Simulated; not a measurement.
# Lattice dynamics of (CaSe)3(AgBr)1 [001] superlattice, started as rocksalt type

Wanted: phonon frequencies of (CaSe)3(AgBr)1 [001] superlattice, started as rocksalt type and what follows from them.

Main program and level: unnamed code; DFT PBEsol, scalar-relativistic, plane waves, PAW.

The structure was built from a prototype and need not be the compound's stable phase.

## (1) The structure

Symmetry: P4/mmm, No. 123, tetragonal system. The conventional cell has a = 4.160 Å, b = 4.160 Å, c = 11.765 Å, α = 90.00°, β = 90.00°, γ = 90.00°. Nearest to Ag lie 2 Se at 2.94 Å and 4 Br at 2.94 Å. Nearest to Br lie 4 Ag at 2.94 Å and 2 Ca at 2.94 Å. Ca has 5 Se at 2.94 Å and 1 Br at 2.94 Å nearest. Ca has 6 Se at 2.94 Å nearest. Nearest to Se lie 1 Ag at 2.94 Å and 5 Ca at 2.94 Å. Se has 6 Ca at 2.94 Å nearest. Farther neighbours and most contacts between anions are not listed.

## (2) Bringing the structure to rest

The cell and atoms are relaxed, since residual forces and stress would shift the frequencies.

The input, input.yaml:

```yaml
crystal:
  lattice:
    - [2.94125, 2.94125, 0.0]
    - [-2.94125, 2.94125, 0.0]
    - [0.0, 0.0, 11.765]
  atoms:
    - { symbol: Ag, position: [0.5, 0.5, 0.75] }
    - { symbol: Br, position: [1.0, 0.0, 0.75] }
    - { symbol: Ca, position: [0.0, 0.0, 0.0] }
    - { symbol: Ca, position: [0.5, 0.5, 0.25] }
    - { symbol: Ca, position: [0.0, 0.0, 0.5] }
    - { symbol: Se, position: [0.5, 0.5, 0.0] }
    - { symbol: Se, position: [1.0, 0.0, 0.25] }
    - { symbol: Se, position: [0.5, 0.5, 0.5] }
kpoints:
  mp_grid: { grid: [6, 6, 2] }
hamiltonian:
  xc: pbesol
scf:
  occupations: { method: gaussian, width: 0.02 }
output:
  forces: true
  stress: true
  eigenvalues: true
  write_density: true
  write_potential: true
  elf: true
  volumetric_format: npy
relax:
  adjacent_minimum: "off"
  f_tol: 0.005
  max_steps: 80
  cell: { stress_tol: 0.05 }
```

Command:

```bash
$ dft run input.yaml --threads 8 --pin off --max-ram 14336MiB --backend cpu --events-out ev --progress --plain --runs-dir out
```

Numbers of over 12 decimals in the logs are rounded to 6 here.

The log of the run:

```text
Engine: dft, aarch64-unknown-linux-gnu
Pseudopotentials: kind: paw
Pseudopotential: Ag, paw, valence charge 19, recommended cutoff 420 eV (normal), Ag.paw
Pseudopotential: Br, paw, valence charge 7, recommended cutoff 420 eV (normal), Br.paw
Pseudopotential: Ca, paw, valence charge 10, recommended cutoff 420 eV (normal), Ca.paw
Pseudopotential: Se, paw, valence charge 16, recommended cutoff 420 eV (normal), Se.paw
Functional definition: PBEsol
  exchange = pbesol_x
  correlation = pbesol_c
Crystal: 8 atoms, lattice volume = 203.557 Å³
Basis set: ecut = 420 eV, 3943 PW (Γ), exchange–correlation on 60×60×160 points (8 copies of the dense FFT grid, shifted against one another)
Bands: 63, of which v1, the nominal top of the filled ones, is band 52 counted from 1 (51 counted from 0)
Symmetry: 16 space group operations
Space group: P4/mmm (ITA 123), of the structure as read, at distance tolerance 5.9e-5 Å
k-points: 20 of 72
Non-local potential: Ag, projectors of the file, l = 0: 3, l = 1: 2, l = 2: 2, l = 3: 1
Non-local potential: Br, projectors of the file, l = 0: 2, l = 1: 2, l = 2: 2
Non-local potential: Ca, projectors of the file, l = 0: 3, l = 1: 2, l = 2: 2
Non-local potential: Se, projectors of the file, l = 0: 2, l = 1: 2, l = 2: 3, l = 3: 1
PAW form: soft (Blöchl's): semilocal exchange-correlation on the pseudo side does not see the compensation charge
PAW frozen core: Ag, regenerated for the run's functional, and the local potential with it (the file was generated under x = pbe(κ = 0.804, μ = 0.219515), c = pbe(β = 0.066725))
PAW frozen core: Br, regenerated for the run's functional, and the local potential with it (the file was generated under x = pbe(κ = 0.804, μ = 0.219515), c = pbe(β = 0.066725))
PAW frozen core: Ca, regenerated for the run's functional, and the local potential with it (the file was generated under x = pbe(κ = 0.804, μ = 0.219515), c = pbe(β = 0.066725))
PAW frozen core: Se, regenerated for the run's functional, and the local potential with it (the file was generated under x = pbe(κ = 0.804, μ = 0.219515), c = pbe(β = 0.066725))
PAW one-centre angular grid: Ag, 590 points (default); XC on 64 Gauss nodes
PAW one-centre angular grid: Br, 110 points (default); XC on 64 Gauss nodes
PAW one-centre angular grid: Ca, 110 points (default); XC on 64 Gauss nodes
PAW one-centre angular grid: Se, 590 points (default); XC on 64 Gauss nodes
Initial density: superposition of atomic densities (neutral atoms: chi_scale 0, normalization atom), corrected by the library's trained network
Initial wavefunctions: pseudopotential atomic-orbital guess
Functional: x = pbesol(κ = 0.804, μ = 0.123457), c = pbesol(β = 0.046)
SCF iter   1: F=—  HF=-31925.346001 eV  |F-HF|=—  |Δ(HF+E_count)|=         —  Δρ=3.78e-3  dr2=3.28e-2  ethr=1.77e-3  ⟨swp⟩=10.6  Hψ=6074  notcnv=0  defer=5
preconditioner: auto → Resta (q_TF=auto, 2.439 Å⁻¹)  ε∞=4.9  [insulator: Δε(μ)=1.709 eV  Ē_g=8.518 eV  σ=0.020 eV  W_gap=1.00  n_scr=56 (ndim 8)  ℏωp=16.9 eV  f_vac=0.007  D(μ)=0.00/eV (n_scr^D=0)  ε∞_Penn≈4.9]
SCF iter   2: F=—  HF=-31925.337698 eV  |F-HF|=—  |Δ(HF+E_count)|=   8.30e-3  Δρ=1.57e-3  dr2=6.54e-3  ethr=3.15e-5  ⟨swp⟩=2.5  Hψ=2601  notcnv=0  defer=118
SCF iter   3: F=—  HF=-31925.336491 eV  |F-HF|=—  |Δ(HF+E_count)|=   1.21e-3  Δρ=6.58e-4  dr2=1.08e-3  ethr=6.29e-6  ⟨swp⟩=2.0  Hψ=1606  notcnv=0  defer=118
SCF iter   4: F=—  HF=-31925.336478 eV  |F-HF|=—  |Δ(HF+E_count)|=   1.31e-5  Δρ=1.74e-4  dr2=5.36e-5  ethr=1.04e-6  ⟨swp⟩=2.0  Hψ=1550  notcnv=0  defer=118
SCF iter   5: F=—  HF=-31925.336532 eV  |F-HF|=—  |Δ(HF+E_count)|=   5.44e-5  Δρ=5.64e-5  dr2=7.37e-6  ethr=5.16e-8  ⟨swp⟩=2.0  Hψ=2100  notcnv=0  defer=118
SCF iter   6: F=—  HF=-31925.336531 eV  |F-HF|=—  |Δ(HF+E_count)|=   6.19e-7  Δρ=1.95e-5  dr2=7.46e-7  ethr=7.09e-9  ⟨swp⟩=2.0  Hψ=2162  notcnv=0  defer=118
SCF iter   7: F=-31925.336532 eV  HF=-31925.336532 eV  |F-HF|=1.33e-8  |Δ(HF+E_count)|=   5.75e-7  Δρ=5.81e-6  dr2=9.35e-8  ethr=9.62e-11  ⟨swp⟩=15.6  Hψ=11279  notcnv=0
SCF 1 converged in 7 iterations: F = -31925.336532 eV  dr2 = 9.35e-8
  greatest PAW one-centre occupation: 1.001 electrons in one spin orbital (limit 2), on the Ag atom at site 0 (counted from 0), in its partial waves of l = 0
relax step   1: F+E_penalty+E_count = -31925.33653193 eV  Δ(F+E_penalty+E_count) = +0.000e0 eV  max|allowed force component| = 3.931e-1 eV/Å  Δτ_max = 0.0000 Å  P = -1.357 GPa  Ω = 203.557 Å³  (7 SCF iters, dr2 threshold 1.00e-7 eV, accepted)
Crystal: 8 atoms, lattice volume = 194.883 Å³
Basis set: ecut = 420 eV, 3823 PW (Γ), exchange–correlation on 60×60×160 points (8 copies of the dense FFT grid, shifted against one another)
Initial density: handed on by an earlier stage of this run
Initial wavefunctions: those handed on with the density
iter 1 solved again at ethr=1.59e-4 eV; its pass at ethr=3.10e-3 eV (dr2=1.65e-1 eV) is discarded
SCF iter   1: F=—  HF=-31925.444075 eV  |F-HF|=—  |Δ(HF+E_count)|=         —  Δρ=7.11e-3  dr2=1.69e-1  ethr=1.59e-4  ⟨swp⟩=2.8  Hψ=6499  notcnv=0
preconditioner: auto → Resta (q_TF=auto, 2.457 Å⁻¹)  ε∞=5.1  [insulator: Δε(μ)=1.467 eV  Ē_g=8.477 eV  σ=0.020 eV  W_gap=1.00  n_scr=56 (ndim 8)  ℏωp=17.2 eV  f_vac=0.000  D(μ)=0.00/eV (n_scr^D=0)  ε∞_Penn≈5.1]
SCF iter   2: F=—  HF=-31925.403985 eV  |F-HF|=—  |Δ(HF+E_count)|=   4.01e-2  Δρ=3.09e-3  dr2=1.99e-2  ethr=1.59e-4  ⟨swp⟩=3.5  Hψ=2039  notcnv=0  defer=1
SCF iter   3: F=—  HF=-31925.398492 eV  |F-HF|=—  |Δ(HF+E_count)|=   5.49e-3  Δρ=8.01e-4  dr2=1.61e-3  ethr=1.91e-5  ⟨swp⟩=3.1  Hψ=2475  notcnv=0  defer=94
SCF iter   4: F=—  HF=-31925.398495 eV  |F-HF|=—  |Δ(HF+E_count)|=   2.72e-6  Δρ=3.67e-4  dr2=3.63e-4  ethr=1.55e-6  ⟨swp⟩=2.1  Hψ=2132  notcnv=0  defer=96
SCF iter   5: F=—  HF=-31925.398462 eV  |F-HF|=—  |Δ(HF+E_count)|=   3.32e-5  Δρ=8.19e-5  dr2=2.00e-5  ethr=3.49e-7  ⟨swp⟩=2.0  Hψ=2202  notcnv=0  defer=97
SCF iter   6: F=—  HF=-31925.398463 eV  |F-HF|=—  |Δ(HF+E_count)|=   8.41e-7  Δρ=2.72e-5  dr2=1.70e-6  ethr=1.93e-8  ⟨swp⟩=2.4  Hψ=1832  notcnv=0  defer=97
SCF iter   7: F=-31925.398463 eV  HF=-31925.398463 eV  |F-HF|=3.16e-7  |Δ(HF+E_count)|=   7.41e-7  Δρ=8.51e-6  dr2=1.70e-7  ethr=7.69e-10  ⟨swp⟩=15.6  Hψ=11949  notcnv=0
the search or the solves at the SCF's close seem to have found levels that the self-consistency loop had missed (the run counts 1). By its estimate they hold under 1e-12 electrons; where the run keeps them, the occupations were computed again with them
SCF 2 converged in 7 iterations: F = -31925.398463 eV  dr2 = 1.70e-7
relax step   2: F+E_penalty+E_count = -31925.39846295 eV  Δ(F+E_penalty+E_count) = -6.193e-2 eV  max|allowed force component| = 1.894e-1 eV/Å  Δτ_max = 0.1302 Å  P = +0.810 GPa  Ω = 194.883 Å³  energy of the carried Pulay correction = +6.337e-4 eV  (7 SCF iters, dr2 threshold 8.00e-7 eV, accepted)
Crystal: 8 atoms, lattice volume = 197.122 Å³
Basis set: ecut = 420 eV, 3863 PW (Γ), exchange–correlation on 60×60×160 points (8 copies of the dense FFT grid, shifted against one another)
iter 1 solved again at ethr=5.33e-5 eV; its pass at ethr=3.10e-3 eV (dr2=5.54e-2 eV) is discarded
SCF iter   1: F=—  HF=-31925.428397 eV  |F-HF|=—  |Δ(HF+E_count)|=         —  Δρ=2.78e-3  dr2=5.37e-2  ethr=5.33e-5  ⟨swp⟩=3.1  Hψ=6005  notcnv=0
preconditioner: auto → Resta (q_TF=auto, 2.452 Å⁻¹)  ε∞=4.9  [insulator: Δε(μ)=1.911 eV  Ē_g=8.686 eV  σ=0.020 eV  W_gap=1.00  n_scr=56 (ndim 8)  ℏωp=17.1 eV  f_vac=0.002  D(μ)=0.00/eV (n_scr^D=0)  ε∞_Penn≈4.9]
SCF iter   2: F=—  HF=-31925.417591 eV  |F-HF|=—  |Δ(HF+E_count)|=   1.08e-2  Δρ=1.10e-3  dr2=5.67e-3  ethr=5.17e-5  ⟨swp⟩=4.0  Hψ=2202  notcnv=0  defer=4
SCF iter   3: F=—  HF=-31925.416247 eV  |F-HF|=—  |Δ(HF+E_count)|=   1.34e-3  Δρ=3.48e-4  dr2=3.25e-4  ethr=5.45e-6  ⟨swp⟩=2.6  Hψ=2089  notcnv=0  defer=4
SCF iter   4: F=—  HF=-31925.416198 eV  |F-HF|=—  |Δ(HF+E_count)|=   4.91e-5  Δρ=1.74e-4  dr2=6.25e-5  ethr=3.12e-7  ⟨swp⟩=2.0  Hψ=2273  notcnv=0  defer=4
SCF iter   5: F=—  HF=-31925.416181 eV  |F-HF|=—  |Δ(HF+E_count)|=   1.70e-5  Δρ=4.11e-5  dr2=3.20e-6  ethr=6.01e-8  ⟨swp⟩=2.0  Hψ=2290  notcnv=0  defer=4
SCF iter   6: F=-31925.416181 eV  HF=-31925.416181 eV  |F-HF|=6.70e-8  |Δ(HF+E_count)|=   5.86e-7  Δρ=1.18e-5  dr2=3.14e-7  ethr=7.69e-10  ⟨swp⟩=14.8  Hψ=11629  notcnv=0
SCF 3 converged in 6 iterations: F = -31925.416181 eV  dr2 = 3.14e-7
relax step   3: F+E_penalty+E_count = -31925.41618136 eV  Δ(F+E_penalty+E_count) = -1.772e-2 eV  max|allowed force component| = 7.348e-2 eV/Å  Δτ_max = 0.0333 Å  P = +0.185 GPa  Ω = 197.122 Å³  energy of the carried Pulay correction = +4.675e-4 eV  (6 SCF iters, dr2 threshold 8.00e-7 eV, accepted)
[...]
relax step   4: F+E_penalty+E_count = -31925.41808010 eV  Δ(F+E_penalty+E_count) = -1.899e-3 eV  max|allowed force component| = 8.128e-3 eV/Å  Δτ_max = 0.0096 Å  P = -0.006 GPa  Ω = 197.866 Å³  energy of the carried Pulay correction = +4.126e-4 eV  (5 SCF iters, dr2 threshold 3.37e-7 eV, accepted)
[...]
relax step   5: F+E_penalty+E_count = -31925.41836125 eV  Δ(F+E_penalty+E_count) = -2.811e-4 eV  max|allowed force component| = 7.613e-3 eV/Å  Δτ_max = 0.0010 Å  P = +0.014 GPa  Ω = 197.816 Å³  energy of the carried Pulay correction = +4.163e-4 eV  (5 SCF iters, dr2 threshold 7.26e-8 eV, accepted)
[...]
relax step   6: F+E_penalty+E_count = -31925.41841669 eV  Δ(F+E_penalty+E_count) = -5.544e-5 eV  max|allowed force component| = 1.444e-3 eV/Å  Δτ_max = 0.0016 Å  P = +0.004 GPa  Ω = 197.874 Å³  energy of the carried Pulay correction = +4.120e-4 eV  (6 SCF iters, dr2 threshold 3.62e-9 eV, accepted)
Initial wavefunctions: pseudopotential atomic-orbital guess (no wavefunctions were taken with the density)
iter 1 solved again at ethr=5.70e-7 eV; its pass at ethr=3.10e-3 eV (dr2=5.93e-4 eV) is discarded
SCF iter   1: F=—  HF=-31925.417926 eV  |F-HF|=—  |Δ(HF+E_count)|=         —  Δρ=3.08e-5  dr2=2.73e-7  ethr=5.70e-7  ⟨swp⟩=3.2  Hψ=9095  notcnv=0
eigensolver tolerance schedule: the retry pair's looser diagonalisation over-reported the residual by 2171.08 of it (diagonalisation noise at 0.67 of the residual, at the tolerance the schedule requests for it); recorded, not acted on — ethr = c·dr2/N_el stays at c = 1.0e-1
preconditioner: auto → Resta (q_TF=auto, 2.451 Å⁻¹)  ε∞=5.0  [insulator: Δε(μ)=1.846 eV  Ē_g=8.599 eV  σ=0.020 eV  W_gap=1.00  n_scr=56 (ndim 8)  ℏωp=17.1 eV  f_vac=0.002  D(μ)=0.00/eV (n_scr^D=0)  ε∞_Penn≈5.0]
SCF iter   2: F=—  HF=-31925.417950 eV  |F-HF|=—  |Δ(HF+E_count)|=   2.44e-5  Δρ=1.56e-5  dr2=8.99e-8  ethr=2.63e-10  ⟨swp⟩=3.0  Hψ=2590  notcnv=0
SCF iter   3: F=—  HF=-31925.417950 eV  |F-HF|=—  |Δ(HF+E_count)|=   1.10e-7  Δρ=5.00e-6  dr2=7.28e-9  ethr=8.64e-11  ⟨swp⟩=2.0  Hψ=2149  notcnv=0
SCF iter   4: F=—  HF=-31925.417950 eV  |F-HF|=—  |Δ(HF+E_count)|=   1.18e-8  Δρ=4.79e-7  dr2=1.82e-10  ethr=7.00e-12  ⟨swp⟩=2.0  Hψ=2288  notcnv=0
SCF iter   5: F=-31925.417950 eV  HF=-31925.417950 eV  |F-HF|=3.64e-12  |Δ(HF+E_count)|=  4.73e-11  Δρ=6.09e-8  dr2=5.66e-12  ethr=1.00e-12  ⟨swp⟩=6.8  Hψ=5933  notcnv=0
SCF 7 converged in 5 iterations: F = -31925.417950 eV  dr2 = 5.66e-12
relax step   7: F+E_penalty+E_count = -31925.41795005 eV  Δ(F+E_penalty+E_count) = +4.666e-4 eV  max|allowed force component| = 1.416e-3 eV/Å  Δτ_max = 0.0000 Å  P = +0.006 GPa  Ω = 197.874 Å³  stress off target by 7.15e-3 GPa  SCF on the basis re-selected at this cell (its energy is not comparable with the rows above)  (5 SCF iters)
basis re-selected at this cell: Δ(F+E_penalty+E_count) = +4.666e-4 eV, ΔP = +0.001 GPa vs the last step (what re-selecting the basis moved, of the pressure what is left beyond the Pulay correction that the steps carried, after the strain that the cell walked since its last selection, with what the two solves' SCF thresholds leave and, on support functions, any second-order correction that the steps lacked; it is no m [...]
SCF converged after 5 iterations
Free energy (F): -31925.417950 eV
Harris-Foulkes:  -31925.417950 eV  (|F-HF|=3.64e-12)
Internal energy: -31925.417950 eV  (E = F + TS)
E sigma→0 (E₀):  -31925.417950 eV
Fermi energy:    8.605488 eV
--- Per-component energies (eV) ---
  E_band       = -1880.056143
  E_kinetic    = 1857.257884
  E_local      = -13011.325279  (includes V_loc(G=0)·N_el)
  E_nonlocal   = -1430.486002
  E_hartree    = 5908.726906
  E_xc         = -1165.785520
  E_vxc        = -1147.601015  (∫ρ·V_xc dr)
  E_paw        = -14152.706173  (= ΣΔE_a)
  E_vpaw       = 34.646026  (= ΣTr[D̂ρ^β])
  E_aug_tail   = -0.001551  (compensation charges beyond the density's cutoff)
  E_ewald      = -9934.894959
  E_core_change = 3.796744  (= ΣΔE_core)
  E_smearing   = -0.000000  (= −TS)
  E_closure    = -0.000000  (closes the sum)
  Σ components = -31925.417950   (vs F -31925.417950, Δ=0.00e0)
--- Forces (eV/Å), atoms counted from 1 ---
  atom   1  Ag     0.00000000    -0.00000000     0.00000000
  atom   2  Br     0.00000000     0.00000000     0.00000000
  atom   3  Ca    -0.00000000     0.00000000    -0.00141620
  atom   4  Ca    -0.00000000     0.00000000     0.00000000
  atom   5  Ca    -0.00000000     0.00000000     0.00141620
  atom   6  Se     0.00000000    -0.00000000    -0.00128873
  atom   7  Se    -0.00000000    -0.00000000     0.00000000
  atom   8  Se     0.00000000    -0.00000000     0.00128873
  max |Σ_I F_I| component: 2.17e-19 eV/Å
--- Stress (GPa, compression-positive) ---
        0.007149      -0.000000       0.000000
        0.000000       0.007149       0.000000
        0.000000       0.000000       0.002481
  P = ⅓ Tr σ = 0.0056 GPa (0.056 kbar)
--- Band table (eV; the first three rows and the last of 20) ---
  k-point 0: bands = [... 48 lower, 7.1710, 7.1710, 7.3561, 7.3561, 9.5288, 9.5857, 10.1535, 10.7769, ... 7 higher]
  k-point 1: bands = [... 48 lower, 7.0762, 7.0762, 7.4215, 7.4215, 9.5284, 10.1459, 10.4201, 10.7910, ... 7 higher]
  k-point 2: bands = [... 48 lower, 6.8366, 6.9225, 6.9910, 7.0986, 10.1030, 10.1891, 10.7009, 11.1900, ... 7 higher]
  k-point 19: bands = [... 48 lower, 5.9928, 6.4083, 6.4083, 6.5331, 10.0987, 10.0987, 10.8902, 11.3491, ... 7 higher]
--- Relaxed structure (6 steps of the walk, 6 accepted, 1 SCFs on fresh bases) ---
  F+E_penalty+E_count = -31925.41795005 eV   max|allowed force component| = 1.416e-3 eV/Å   (the final SCF, on the basis selected at the relaxed cell)
  cell:  # Å, volume = 197.8743 Å³
    - [2.936195, 2.936195, 0.0]
    - [-2.936195, 2.936195, 0.0]
    - [0.0, 0.0, 11.475981]
  atoms:
    - { symbol: Ag, position: [0.5, 0.5, 0.750000] }
    - { symbol: Br, position: [1.0, 0.0, 0.750000] }
    - { symbol: Ca, position: [0, 0, -0.0025795] }
    - { symbol: Ca, position: [0.5, 0.5, 0.250000] }
    - { symbol: Ca, position: [0, 0, 0.502580] }
    - { symbol: Se, position: [0.5, 0.5, -0.00892303] }
    - { symbol: Se, position: [1.0, 0.0, 0.250000] }
    - { symbol: Se, position: [0.5, 0.5, 0.508923] }
```

The job ended after 19 s (8 threads of Arm Neoverse V2, shared host; peak memory 0.96 GiB; 2.3 min of CPU time).

Relaxation path:

```tsv
step	energy less that of the first step (eV)	largest force component (eV/Å)	pressure (GPa)	volume (Å³)
1	0.0000	0.3931	-1.36	203.56
2	-0.0619	0.1894	0.81	194.88
3	-0.0796	0.0735	0.18	197.12
4	-0.0815	0.0081	-0.01	197.87
5	-0.0818	0.0076	0.01	197.82
6	-0.0819	0.0014	0.00	197.87
7*	-0.0814	0.0014	0.01	197.87
```

Relaxation steps marked * repeat the geometry before them on a plane-wave basis chosen anew for their cell, so energy and pressure can jump there.

Forces are held to the 16 operations that the run works with; a distortion that breaks them can't arise in this run.

```tsv
conventional cell, symmetrised	before	after	change
a (Å)	4.160	4.152	-0.2 %
b (Å)	4.160	4.152	-0.2 %
c (Å)	11.765	11.476	-2.5 %
volume (Å³/atom)	25.44	24.73	-2.8 %
```

The atoms that moved most (Å, as changes of fractional coordinates times the final cell):

```tsv
atom	dx	dy	dz	length
Se6	0.000	0.000	-0.102	0.102
Se8	0.000	0.000	0.102	0.102
Ca3	0.000	0.000	-0.030	0.030
Ca5	0.000	0.000	0.030	0.030
```

Numbers from this step:

| Property | Result |
| --- | --- |
| pressure | 0.005593 GPa |
| gap on the k-mesh | 1.846 eV |
| volume per atom | 24.73 Å³ |
| direct gap on mesh | 2.107 eV |

Electrostatic potential energy in the ac plane at fractional y = 0.500, with atoms of Ag and Ca and Se within 0.2 Å of it. With pseudopotentials it is smooth inside the atoms' cores, unlike the true potential.

Ten even steps from '0' (-32 eV) to '9' (12 eV), each cell a mean:
```
99985577647999
99998655568999
99999988899999
99999877889999
99997532358999
99985200026899
99985200137999
99998654579999
99999988999999
99999876789999
99996555558999
99985577656999
99996556557999
99998766689999
99999998999999
99998877789999
99987421257899
99984000016899
99985100026899
99987644578999
99999888899999
99999988899999
99998655568999
99985577647999
```
Columns run along a (4.2 Å; values clipped at the 3rd and 97th percentile), rows up along c (11.5 Å). Atoms in or near the plane, at fractional coordinates: Ag at (0.50, 0.75), Ca at (0.50, 0.25), Se at (0.50, 0.99), Se at (0.50, 0.51).

ELF in the ac plane at fractional y = 0.500, with atoms of Ag and Ca and Se within 0.2 Å of it. It is the smooth field of the valence electrons, not physical close to the nuclei.

Values, 24 rows by 14 columns, each cell a mean:
```
0.11 0.27 0.65 0.77 0.80 0.70 0.38 0.27 0.51 0.74 0.80 0.76 0.51 0.20
0.07 0.17 0.48 0.67 0.75 0.77 0.73 0.71 0.75 0.77 0.73 0.63 0.35 0.13
0.03 0.06 0.18 0.31 0.44 0.49 0.52 0.53 0.51 0.48 0.40 0.28 0.12 0.05
0.02 0.04 0.07 0.11 0.15 0.17 0.20 0.21 0.19 0.16 0.14 0.10 0.06 0.03
0.03 0.04 0.09 0.14 0.25 0.38 0.50 0.53 0.46 0.35 0.20 0.13 0.07 0.04
0.04 0.05 0.11 0.19 0.39 0.56 0.73 0.79 0.67 0.52 0.30 0.16 0.08 0.05
0.04 0.05 0.10 0.18 0.35 0.51 0.66 0.71 0.61 0.48 0.27 0.15 0.07 0.05
0.03 0.04 0.08 0.12 0.19 0.26 0.36 0.38 0.32 0.24 0.16 0.11 0.06 0.04
0.02 0.04 0.09 0.15 0.20 0.23 0.24 0.25 0.24 0.22 0.19 0.14 0.07 0.03
0.05 0.10 0.30 0.48 0.62 0.67 0.69 0.70 0.69 0.66 0.58 0.44 0.21 0.08
0.09 0.22 0.58 0.73 0.78 0.76 0.62 0.56 0.68 0.77 0.77 0.71 0.44 0.17
0.11 0.29 0.67 0.78 0.80 0.67 0.27 0.16 0.43 0.72 0.80 0.77 0.53 0.22
0.10 0.25 0.62 0.76 0.80 0.75 0.57 0.49 0.65 0.77 0.79 0.74 0.48 0.19
0.07 0.15 0.42 0.63 0.75 0.77 0.77 0.77 0.78 0.77 0.72 0.59 0.30 0.12
0.04 0.06 0.14 0.27 0.41 0.46 0.49 0.49 0.48 0.45 0.36 0.23 0.10 0.06
0.05 0.05 0.04 0.04 0.06 0.12 0.23 0.26 0.19 0.10 0.05 0.04 0.04 0.05
0.08 0.06 0.03 0.04 0.32 0.64 0.80 0.81 0.76 0.58 0.16 0.03 0.04 0.07
0.10 0.08 0.04 0.12 0.66 0.85 0.82 0.79 0.84 0.83 0.44 0.08 0.05 0.09
0.10 0.07 0.03 0.09 0.57 0.82 0.84 0.83 0.85 0.80 0.35 0.06 0.05 0.08
0.07 0.06 0.03 0.03 0.15 0.39 0.61 0.65 0.55 0.33 0.07 0.03 0.04 0.06
0.04 0.05 0.06 0.09 0.13 0.15 0.18 0.19 0.17 0.15 0.12 0.08 0.05 0.05
0.05 0.09 0.25 0.43 0.60 0.66 0.69 0.69 0.68 0.65 0.55 0.39 0.17 0.07
0.09 0.20 0.53 0.71 0.78 0.78 0.74 0.72 0.76 0.78 0.76 0.68 0.39 0.15
0.11 0.28 0.65 0.78 0.80 0.70 0.38 0.28 0.51 0.74 0.80 0.76 0.52 0.21
```
Columns run along a (4.2 Å), rows up along c (11.5 Å). Atoms in or near the plane, at fractional coordinates: Ag at (0.50, 0.75), Ca at (0.50, 0.25), Se at (0.50, 0.99), Se at (0.50, 0.51).

[end of part 1 of 3]

[Logs are printed without paths, hosts, clocks, repeated set-up lines and the standing remarks that a program may print on its own settings, such as how far it seeks lower states.]

[Hosts, paths, dates, database ids (printed as entryN), source tags and the programs' standing remarks are cut or masked in the printed files.]
